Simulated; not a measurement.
# Transmission past a defect: armchair GaN nanoribbon (N = 3, H edges), divacancy of Ga and N, part 4 of 4

Wanted: the relaxed defect and the transmission past it, beside the channels of the perfect wire.

DFT PBE, plane waves, PAW; relaxation of a wire's period (the session's first sound run).

So far. Step 3 (The perfect wire): At the computed energy nearest the Fermi level there are 0 channels a spin; the gap is 3.63 eV. Step 4 (Relaxation of the scattering region): The largest force component on a free atom ends at 0.020 eV/Å, under the limit of 0.07.  2 atoms of the wire itself, hydrogen apart, moved by over 0.45 Å, up to 0.83 Å.

**5. The open system**

This step: DFT PBE, plane waves, PAW; transmission of a junction in a wire.

The cell is now read as a scatterer between two semi-infinite leads, named by two sites one period apart. The scattering states in its self-consistent potential are matched to the leads' states at each energy. One point across is taken, as for a wire in vacuum.

The input, input.yaml:

```yaml
crystal:
  lattice:
    - [12.854, 0.0, 0.0]
    - [0.0, 7.0, 0.0]
    - [0.0, 0.0, 39.1623001656]
  atoms:
    - { symbol: Ga, position: [0.3738128368, 0.5, 0.000160311] }
    - { symbol: Ga, position: [0.6262129708, 0.5, 0.000160311] }
    - { symbol: "N", position: [0.3804410428, 0.5, 0.046929019] }
    - { symbol: "N", position: [0.6195847648, 0.5, 0.046929019] }
    - { symbol: H, position: [0.3115050403, 0.5, 0.059731773] }
    - { symbol: H, position: [0.6885207673, 0.5, 0.059731773] }
    - { symbol: Ga, position: [0.5000129038, 0.5, 0.07281879] }
    - { symbol: "N", position: [0.5000129038, 0.5, 0.120095604] }
    - { symbol: H, position: [0.2683422063, 0.5, 0.123491327] }
    - { symbol: H, position: [0.7316836013, 0.5, 0.123491327] }
    - { symbol: Ga, position: [0.3738128368, 0.5, 0.143017454] }
    - { symbol: Ga, position: [0.6262129708, 0.5, 0.143017454] }
    - { symbol: "N", position: [0.3804410428, 0.5, 0.189786161] }
    - { symbol: "N", position: [0.6195847648, 0.5, 0.189786161] }
    - { symbol: H, position: [0.3115050403, 0.5, 0.202588916] }
    - { symbol: H, position: [0.6885207673, 0.5, 0.202588916] }
    - { symbol: Ga, position: [0.5000129038, 0.5, 0.215675933] }
    - { symbol: "N", position: [0.5000129038, 0.5, 0.262952747] }
    - { symbol: H, position: [0.2683422063, 0.5, 0.26634847] }
    - { symbol: H, position: [0.7316836013, 0.5, 0.26634847] }
    - { symbol: Ga, position: [0.3737718317, 0.5, 0.2858068695] }
    - { symbol: Ga, position: [0.6262539759, 0.5, 0.2858068695] }
    - { symbol: "N", position: [0.380256391, 0.5, 0.3325178551] }
    - { symbol: "N", position: [0.6197694166, 0.5, 0.3325178551] }
    - { symbol: H, position: [0.3112173176, 0.5, 0.3452904799] }
    - { symbol: H, position: [0.68880849, 0.5, 0.3452904799] }
    - { symbol: Ga, position: [0.5000129038, 0.5, 0.3583387616] }
    - { symbol: "N", position: [0.5000129038, 0.5, 0.4051203013] }
    - { symbol: H, position: [0.2662130814, 0.5, 0.4252968486] }
    - { symbol: H, position: [0.7338127261, 0.5, 0.4252968486] }
    - { symbol: Ga, position: [0.3833247605, 0.5, 0.4330151543] }
    - { symbol: Ga, position: [0.6167010471, 0.5, 0.4330151543] }
    - { symbol: "N", position: [0.4448781315, 0.5, 0.4752526488] }
    - { symbol: "N", position: [0.5551476761, 0.5, 0.4752526488] }
    - { symbol: H, position: [0.4125949221, 0.5, 0.4989377887] }
    - { symbol: H, position: [0.5874308855, 0.5, 0.4989377887] }
    - { symbol: H, position: [0.3082013286, 0.5, 0.5460636057] }
    - { symbol: H, position: [0.691824479, 0.5, 0.5460636057] }
    - { symbol: Ga, position: [0.4042288383, 0.5, 0.5708055803] }
    - { symbol: Ga, position: [0.5957969693, 0.5, 0.5708055803] }
    - { symbol: "N", position: [0.3822699882, 0.5, 0.6173336262] }
    - { symbol: "N", position: [0.6177558194, 0.5, 0.6173336262] }
    - { symbol: H, position: [0.3101141755, 0.5, 0.6280801795] }
    - { symbol: H, position: [0.689911632, 0.5, 0.6280801795] }
    - { symbol: Ga, position: [0.5000129038, 0.5, 0.644625293] }
    - { symbol: "N", position: [0.5000129038, 0.5, 0.6916602455] }
    - { symbol: H, position: [0.2685448435, 0.5, 0.694785994] }
    - { symbol: H, position: [0.7314809641, 0.5, 0.694785994] }
    - { symbol: Ga, position: [0.3738128368, 0.5, 0.714446026] }
    - { symbol: Ga, position: [0.6262129708, 0.5, 0.714446026] }
    - { symbol: "N", position: [0.3804410428, 0.5, 0.761214733] }
    - { symbol: "N", position: [0.6195847648, 0.5, 0.761214733] }
    - { symbol: H, position: [0.3115050403, 0.5, 0.774017487] }
    - { symbol: H, position: [0.6885207673, 0.5, 0.774017487] }
    - { symbol: Ga, position: [0.5000129038, 0.5, 0.787104504] }
    - { symbol: "N", position: [0.5000129038, 0.5, 0.834381318] }
    - { symbol: H, position: [0.2683422063, 0.5, 0.837777041] }
    - { symbol: H, position: [0.7316836013, 0.5, 0.837777041] }
    - { symbol: Ga, position: [0.3738128368, 0.5, 0.857303169] }
    - { symbol: Ga, position: [0.6262129708, 0.5, 0.857303169] }
    - { symbol: "N", position: [0.3804410428, 0.5, 0.904071876] }
    - { symbol: "N", position: [0.6195847648, 0.5, 0.904071876] }
    - { symbol: H, position: [0.3115050403, 0.5, 0.91687463] }
    - { symbol: H, position: [0.6885207673, 0.5, 0.91687463] }
    - { symbol: Ga, position: [0.5000129038, 0.5, 0.929961647] }
    - { symbol: "N", position: [0.5000129038, 0.5, 0.977238461] }
    - { symbol: H, position: [0.2683422063, 0.5, 0.980634184] }
    - { symbol: H, position: [0.7316836013, 0.5, 0.980634184] }
kpoints:
  mp_grid: { grid: [1, 1, 3] }
scf:
  occupations: { method: fermi_dirac, width: 0.05 }
hamiltonian:
  xc: pbe
output:
  transmission:
    e_range: [-1.5, 1.5]
    de: 0.05
    kmesh: [1, 1]
    reduced_basis: true
    leads: [[58, 0]]
  dos: { projected: true, e_range: [-4, 3] }
  write_potential: true
  write_density: true
  volumetric_format: npy
  elf: true
basis:
  ecutwfc: "340 eV"
```

Command:

```
$ dft run input.yaml --threads 4 --pin off --max-ram 16384MiB --backend cpu --events-out ev --progress --plain --runs-dir out
```

Numbers of over 12 decimals in the logs are rounded to 6 here.

The log of the run:

```text
[...]
Crystal: 68 atoms, lattice volume = 3523.745 Å³
Basis set: ecut = 340 eV, 50167 PW (Γ)
Bands: 262, of which v1, the nominal top of the filled ones, is band 194 counted from 1 (193 counted from 0)
Symmetry: 4 space group operations
[...]
k-points: 2 of 3 (time reversal used)
[...]
SCF iter   1: F=—  HF=-83782.907229 eV  |F-HF|=—  |Δ(HF+E_count)|=         —  Δρ=3.82e-3  dr2=7.83e-1  ethr=1.77e-3  ⟨swp⟩=6.0  Hψ=2315  notcnv=0  defer=42
[...]
SCF iter  10: F=-83782.788599 eV  HF=-83782.788599 eV  |F-HF|=1.25e-8  |Δ(HF+E_count)|=   1.33e-7  Δρ=8.18e-7  dr2=2.02e-8  ethr=2.58e-11  ⟨swp⟩=15.0  Hψ=2613  notcnv=0
SCF 1 converged in 10 iterations: F = -83782.788599 eV  dr2 = 2.02e-8
[...]
transmission: 45 of 270 steps passed
transmission: 90 of 270 steps passed
[...]
transmission: 270 of 270 steps passed
WARN: The output density's exchange-correlation potential varies sharply where the density is thin. Do not read a vacuum level from v_tot or v_xc, or from such a field of the output density. On a cell that repeats whose density bears no net charge and no dipole along the vacuum's axis use v_es (v_loc + v_h of the components); under efield.dipole_correction with no amplitude use v_es + v_field, which holds any externa [...]
SCF converged after 10 iterations
Free energy (F): -83782.788599 eV
[...]
Internal energy: -83782.788577 eV  (E = F + TS)
E sigma→0 (E₀):  -83782.788588 eV
Entropy (-TS):   -0.000023 eV (-0.000 meV/atom)
Fermi energy:    -1.115969 eV
[...]
--- Band table (eV) ---
  k-point 0: bands = [... 190 lower, -3.6710, -3.5578, -3.4311, -1.6970, -0.5349, 0.1731, 0.2461, 0.3339, ... 64 higher]
  k-point 1: bands = [... 190 lower, -3.6710, -3.5586, -3.4313, -1.6970, -0.5349, 0.1729, 0.2520, 0.3117, ... 64 higher]
--- Transmission ---
  basis      : 643 plane waves across, 45 finite elements along
  points     : 1, standing for a mesh of 1 x 1
[...]
crystal 0  : N3H4Ga3, at the sites [58, 0], period 5.5946 Å, over 27.97 Å; its Hamiltonian steps by up to 43.3 meV: too much for a lead, lay more layers or, if its atoms are ordered, name the step of that order
[...]
channels       : 0.000000e0 a spin
    conductance    : none, the energies end too early or step too widely for 300 K: set another output.transmission.e_range or a lower de, or, where they end at an eighth of basis.ecutwfc, a higher one
    slowest decay  : 0.3908 /Å at (0.0000, 0.0000)
  junction   : crystal 0 to crystal 0, 1.43 to 35.00 Å
    transmission   : 0.000000e0 a spin
    error estimate : 0.000000e0 a spin from the reduction of the transverse basis, at the most 1.330189e-4 at 1.450000 eV
[...]
```

Elapsed: 4.1 min, on 4 threads of Arm Neoverse V1, shared host; peak memory 5.2 GiB; 12 min of CPU time.

This step gave:

```yaml
transmission_at_the_energy_nearest_the_fermi_level_one_spin: 0
step_of_the_lead_s_hamiltonian: 43.3 meV
slowest_decay_in_the_lead_at_the_energy_nearest_the_fermi_level: 0.3908 Å⁻¹
```

The transmission, one spin by energy, zero at the Fermi level:

energy (eV), transmission, one spin and a bar:
```
    -1.50      0.000 
    -1.40      0.000 
    -1.30      0.000 
    -1.20      0.000 
    -1.10      0.000 
    -1.00      0.000 
    -0.90      0.000 
    -0.80      0.000 
    -0.65      0.000 
    -0.55      0.000 
    -0.45      0.000 
    -0.35      0.000 
    -0.25      0.000 
    -0.15      0.000 
    -0.05      0.000 
     0.00      0.000 
     0.05      0.000 
     0.15      0.000 
     0.25      0.000 
     0.35      0.000 
     0.45      0.000 
     0.55      0.000 
     0.65      0.000 
     0.80      0.000 
     0.90      0.000 
     1.00      0.000 
     1.10      0.000 
     1.20      0.000 
     1.30      0.000 
     1.40      0.189 #####################
     1.45      0.265 ##############################
     1.50      0.252 #############################
```

The open channels of the lead, one spin by energy, zero at the Fermi level:

```
energy (eV)  open channels of the lead, one spin
      -1.50                                    0
      -1.40                                    0
      -1.30                                    0
      -1.20                                    0
      -1.10                                    0
      -1.00                                    0
      -0.90                                    0
      -0.80                                    0
      -0.65                                    0
      -0.55                                    0
      -0.45                                    0
      -0.35                                    0
      -0.25                                    0
      -0.15                                    0
      -0.05                                    0
       0.00                                    0
       0.05                                    0
       0.15                                    0
       0.25                                    0
       0.35                                    0
       0.45                                    0
       0.55                                    0
       0.65                                    0
       0.80                                    0
       0.90                                    0
       1.00                                    0
       1.10                                    0
       1.20                                    0
       1.30                                    0
       1.40                                    1
       1.50                                    1
```

Projected DOS an atom over height of the atomic layer and energy from the Fermi level.  broadened by a Gaussian of 0.15 eV, since few k-points sample the long cell.

Values in states/eV, 12 rows by 16 columns, each cell a mean:
```
0.19 0.16 0.16 0.09 0.17 0.13 0.12 0.07 0.01 0.11 0.23 0.22 0.18 0.21 0.11 0.21
0.00 0.00 0.00 0.00 0.00 0.00 0.00 0.00 0.00 0.43 0.06 0.01 0.01 0.01 0.00 0.01
0.00 0.00 0.00 0.00 0.00 0.00 0.00 0.00 0.00 0.47 0.06 0.00 0.00 0.00 0.00 0.00
0.00 0.00 0.00 0.00 0.00 0.00 0.00 0.03 0.02 0.00 0.00 0.00 0.00 0.00 0.00 0.00
0.00 0.00 0.00 0.00 0.00 0.00 0.00 0.45 0.34 0.00 0.00 0.00 0.00 0.00 0.00 0.00
0.00 0.00 0.00 0.00 0.00 0.00 0.00 0.04 0.03 0.00 0.00 0.00 0.00 0.00 0.00 0.00
0.00 0.00 0.00 0.00 0.00 0.00 0.00 0.00 0.00 0.00 0.00 0.00 0.00 0.00 0.00 0.00
0.02 0.00 0.02 0.02 0.02 0.03 0.02 0.02 0.00 0.00 0.00 0.00 0.00 0.01 0.01 0.01
0.75 0.05 0.37 0.63 0.22 0.92 0.24 0.29 0.02 0.24 0.14 0.40 0.13 0.20 0.57 0.18
0.69 0.08 0.26 0.44 0.16 0.48 0.29 0.34 0.11 1.02 0.29 0.78 0.27 0.19 0.73 0.17
0.46 0.20 0.54 0.34 0.61 0.52 0.54 0.49 0.04 0.20 0.27 0.35 0.16 0.40 0.30 0.45
0.71 0.29 0.77 0.45 0.77 0.82 0.78 0.84 0.16 0.56 0.91 0.82 0.34 0.86 0.58 0.76
```
Columns: height of the atomic layer (Å) from 0.00628 to 38.4 (not evenly spaced); rows upwards: energy from the Fermi level (eV) from -3.98 to 1.47.

Valence density in the ca plane at fractional y = 0.500, with atoms of Ga and N and H within 0.2 Å of it. It is the smooth field of the valence electrons, not physical close to the nuclei.

Ten steps, logarithmic in the rise over the least value, from '0' (0 e/Å³) to '9' (29 e/Å³), each cell a mean:
```
00000000000000000000000000000000000000000000
00000000000000000000000000000000000000000000
00000000000000000000000000000000000000000000
00000000000000000000000000000000000000000000
00000000000000000000000000000000000000000000
00000000000012100000000000012110000000000012
00000110000123211000111000023311000111000013
11112442000012343112343100012343112343100012
63235542000013797334543100012698334553100002
96335542100012686234543100012586334543100012
63112333321233321112233421233321112233421223
21101149953455421000148962355421000137973345
22111247742345321001137852345421001136862345
85223432211122332123332211122333113333211122
96345542100013797335543100012698334553100002
32234542000012686224443100012587323443100002
10012331000022222111232100012222111233100012
00000000000023210000000000023210000000000013
00000000000011100000000000001100000000000001
00000000000000000000000000000000000000000000
00000000000000000000000000000000000000000000
00000000000000000000000000000000000000000000
00000000000000000000000000000000000000000000
00000000000000000000000000000000000000000000
```
Columns run along c (16.0 Å, from fractional 0.58 to 0.98 of the cell), rows up along a (12.9 Å). Atoms in or near the plane, at fractional coordinates: N at (0.62, 0.38), N at (0.62, 0.62), H at (0.63, 0.31), H at (0.63, 0.69), Ga at (0.64, 0.50), N at (0.69, 0.50), H at (0.69, 0.27), H at (0.69, 0.73), Ga at (0.71, 0.37), Ga at (0.71, 0.63), N at (0.76, 0.38), N at (0.76, 0.62), H at (0.77, 0.31), H at (0.77, 0.69) and more.

ELF in the ca plane at fractional y = 0.500, with atoms of Ga and N and H within 0.2 Å of it. It is the smooth field of the valence electrons, not physical close to the nuclei.

Values in units of 1e-1, 13 rows by 16 columns, each cell a mean:
```
 0.0  0.0  0.0  0.0  0.0  0.0  0.0  0.0  0.0  0.0  0.0  0.0  0.0  0.0  0.0  0.0
 2.6  6.5  4.1  0.1  0.0  0.9  1.6  0.2  0.0  0.0  0.1  4.9  6.3  0.9  0.0  0.0
 7.1 10.0  9.0  0.9  0.3  7.6  9.1  2.2  0.1  1.3  0.5  9.3  9.9  3.3  0.3  0.7
 6.5  9.6  7.3  0.6  0.3  8.9  9.9  4.3  2.4  8.9  2.1  9.0  8.9  3.0  4.3  7.8
 2.2  2.3  2.0  2.8  4.0  4.9  6.6  2.1  6.0  7.0  2.2  3.1  2.0  2.5  6.0  7.0
 5.4  3.1  3.8  5.4  8.7  1.9  3.2  1.5  4.8  5.7  2.3  4.5  4.1  2.3  6.0  4.4
 5.9  5.9  2.4  6.1  3.3  1.5  6.5  4.9  1.5  1.8  1.2  6.1  6.4  1.6  1.9  1.0
 4.3  2.2  3.4  5.9  9.3  2.1  2.9  1.1  5.5  6.1  2.4  3.4  2.9  2.5  6.2  5.2
 2.9  3.6  2.5  1.6  2.3  6.0  7.9  2.8  5.6  8.1  2.3  4.4  3.1  2.5  6.4  7.8
 7.0  9.9  8.3  0.7  0.4  9.1  9.9  4.1  1.7  7.8  1.6  9.2  9.6  3.2  3.2  6.4
 6.8  9.9  8.7  0.8  0.2  6.4  8.1  1.6  0.1  0.5  0.4  9.1  9.8  2.9  0.1  0.2
 1.5  4.6  2.5  0.1  0.0  0.3  0.6  0.1  0.0  0.0  0.1  3.2  4.5  0.6  0.0  0.0
 0.0  0.0  0.0  0.0  0.0  0.0  0.0  0.0  0.0  0.0  0.0  0.0  0.0  0.0  0.0  0.0
```
Columns run along c (16.0 Å, from fractional 0.39 to 0.80 of the cell), rows up along a (12.9 Å). Atoms in or near the plane, at fractional coordinates: N at (0.41, 0.50), H at (0.43, 0.27), H at (0.43, 0.73), Ga at (0.43, 0.38), Ga at (0.43, 0.62), N at (0.48, 0.44), N at (0.48, 0.56), H at (0.50, 0.41), H at (0.50, 0.59), H at (0.55, 0.31), H at (0.55, 0.69), Ga at (0.57, 0.40), Ga at (0.57, 0.60), N at (0.62, 0.38) and more.

Electrostatic potential energy in the ca plane at fractional y = 0.500, with atoms of Ga and N and H within 0.2 Å of it. With pseudopotentials it is smooth inside the atoms' cores, unlike the true potential.

Ten even steps from '0' (-45 eV) to '9' (2 eV), each cell a mean:
```
99999999999999999999999999999999999999999999
99999999999999999999999999999999999999999999
99999999999999999999999999999999999999999999
99999999999999999999999999999999999999999999
99999999999999999999999999999999999999999999
89999999999998679999999999999986799999999999
78999986799997248899997689999982489999999999
55578751489999755568862279999986567999999998
44456101799998644446300589999864445799988999
44466102789998644457301588999864445643514899
66789876556887566789876555787666567400157999
48999974444650018999985444561006888732589999
58999975444662138899986444573126888610389999
55578645667898765578755667899865446400125899
44456001799998644446200589999854444776746999
44467312699998644457521589999864445899999999
66789971389998666689983179999986678999999998
79999998899997149999998899999972399999999999
99999999999999899999999999999998899999999999
99999999999999999999999999999999999999999999
99999999999999999999999999999999999999999999
99999999999999999999999999999999999999999999
99999999999999999999999999999999999999999999
99999999999999999999999999999999999999999999
```
Columns run along c (16.0 Å, from fractional 0.13 to 0.54 of the cell; values clipped at the 3rd and 97th percentile), rows up along a (12.9 Å). Atoms in or near the plane, at fractional coordinates: Ga at (0.14, 0.37), Ga at (0.14, 0.63), N at (0.19, 0.38), N at (0.19, 0.62), H at (0.20, 0.31), H at (0.20, 0.69), Ga at (0.22, 0.50), N at (0.26, 0.50), H at (0.27, 0.27), H at (0.27, 0.73), Ga at (0.29, 0.37), Ga at (0.29, 0.63), N at (0.33, 0.38), N at (0.33, 0.62) and more.

The transmission at the computed energy nearest the Fermi level is 0, with 0 channels a spin open in the lead. The lead's Hamiltonian steps by 43.3 meV, which the program calls too much for a lead.

**6. Outcome**

**Reading.** The undoped leads have a gap, so the conductance at their level is exponentially small; the transmission in the bands is what a gate or doping would reach. Transport is coherent and elastic here: the atoms are frozen, so scattering by vibrations plays no part. With divacancy of Ga and N several atoms of the wire itself moved far in the relaxation, so the changed stretch between the held leads may scatter as well as the defect. In 1 run the program finds the step of the lead's Hamiltonian too large, so longer leads may change the transmission. A cutoff under the files' recommended one was taken to save time; its effect on T(E) was not tested here.

[Logs are printed without paths, hosts, clocks, repeated set-up lines and the standing remarks that a program may print on its own settings, such as how far it seeks lower states.]

[Hosts, paths, dates, database ids (printed as entryN), source tags and the programs' standing remarks are cut or masked in the printed files.]
